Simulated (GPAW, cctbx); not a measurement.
# What do these deviations say about the bonding?

Be3ZnSe4, P-43m (no. 215), a = 5.3270 Å, b = 5.3270 Å, c = 5.3270 Å, α = 90.00°, β = 90.00°, γ = 90.00°.

```
atom  mult.       x       y       z
 Se1      4  0.2375  0.2375  0.7625
 Zn1      1     1/2     1/2     1/2
 Be1      3       0       0     1/2
```

The cell is our own: ordered zincblende alloy in the eight-atom cube, 3 of 4 Zn sites given to Be.

Absolute values of the static structure factors of the conventional cell from DFT (PBE, GPAW) against free spherical atoms, in electrons:

```
hkl  d (Å)  free atoms  crystal
010  5.327       15.04    14.88
011  3.767       24.83    24.70
111  3.075      118.00   118.66
020  2.663       77.50    77.65
021  2.382       30.05    29.95
121  2.175       26.06    25.95
022  1.883      122.50   122.28
030  1.776       41.80    41.71
122  1.776       12.41    12.42
031  1.685       17.29    17.30
```

**Question.** Which way does charge move, and which reflections show it best?

Project each element's phase sum on the total phase. |F| rises if density moves to atoms that scatter in phase and falls if it moves to atoms that scatter against it; the rule is for low angles, since changes of shape take over beyond. Where all elements are in phase the terms compete, and the compactness of the donor's and the acceptor's density matters too.

| hkl | Se in phase | Zn in phase | Be in phase | change (e) | (%) |
| --- | --- | --- | --- | --- | --- |
| 010 | -0.3 | +1.0 | -1.0 | -0.16 | -1.1 |
| 011 | 0.0 | +1.0 | -1.0 | -0.13 | -0.5 |
| 111 | +3.8 | +0.3 | +0.8 | +0.66 | +0.6 |
| 020 | +4.0 | -1.0 | -3.0 | +0.15 | +0.2 |
| 021 | +0.3 | +1.0 | -1.0 | -0.10 | -0.3 |
| 121 | +0.4 | +0.8 | -0.8 | -0.11 | -0.4 |
| 022 | +3.9 | +1.0 | +3.0 | -0.21 | -0.2 |
| 030 | +0.9 | +1.0 | -1.0 | -0.09 | -0.2 |

Low-angle reflections that set elements apart and change by more than 0.05 e: 010, 011, 111, 020, 021, 121 and 030. The signs fit a gain of density on Se and a loss on Zn and Be. The best witness is 010, -1.1 %, where Se enters with -0.3. The real-space density agrees: Voronoi charges Se -0.10, Zn +0.24, Be +0.05 e. The shortest bond, Se–Be, has Δρ = +0.13 e/Å³ at its midpoint, a covalent bond charge.

Wall times of the underlying runs (Be3ZnSe4), on shared hosts:

| program | run | level | atoms | k-mesh | cutoff | hardware | wall time |
| --- | --- | --- | --- | --- | --- | --- | --- |
| GPAW | relaxation | PBE | 8 | 4×4×4 | 650 eV | 4 MPI ranks of Arm Neoverse N1 | 58 s |
| GPAW | SCF and density | PBE | 8 | 4×4×4 | 600 eV | 4 MPI ranks of Arm Neoverse N1 | 20 s |
| cctbx | structure factors | – | – | – | – | 1 thread of Arm Neoverse N1 | 0.48 s |

Each time is that of one step. Some steps read the files of earlier runs, which need not all be listed here.

[Outputs are excerpts: Python notices, other lines and further rows are left out; steps that failed or that the build refused (PBEsol, TPSS) are not shown.]

[Logs are printed without paths, hosts, clocks, repeated set-up lines and the standing remarks that a program may print on its own settings, such as how far it seeks lower states.]
